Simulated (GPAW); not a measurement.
# Calculated records

**GeSe (puckered monolayer (GeS type)): one start, several treatments of the self-energy**

The cell holds 4 atoms: 2 Ge and 2 Se. Its edges and angles: a = 4.243 Å, b = 3.979 Å, c = 13.400 Å, α = 90.0°, β = 90.0°, γ = 90.0°. Vacuum lies along c.

| Item | Value |
| --- | --- |
| method | DFT, PBE, plane waves, PAW (and 3 further levels or steps) |
| program | GPAW 26.7.0 |
| settings of one run | cutoff 450 eV, GPAW PAW setups 1.2.1 data release, 6×8×1 k-mesh, nbands 377 |
| cost | 4 runs, 15 min in all on 16 MPI ranks of Arm Neoverse V2, shared host (the runs of this entry) |
| notes | The structure was relaxed with PBE. Limits: no spin-orbit coupling. Bands and cutoff are finite, so the gap is not at the basis limit. The miss can reach some tenths of an eV and take either sign; the mesh is an error of its own. |
| one-shot HSE06 | 1.853 eV |
| G0W0, extrapolated in the cutoff | 2.090 eV |
| one-shot Hartree-Fock | 5.646 eV |
| known limits | not at the basis limit; no spin-orbit coupling |

G0W0, extrapolated in the cutoff: +0.237 eV against one-shot HSE06, at other bands or cutoff, so not like for like. One-shot Hartree-Fock: +3.792 eV against one-shot HSE06.

[Runs of the session that timed out or met a known fault of the program may be left out.]

[Hosts, paths, dates, database ids (printed as entryN), source tags and the programs' standing remarks are cut or masked in the printed files.]
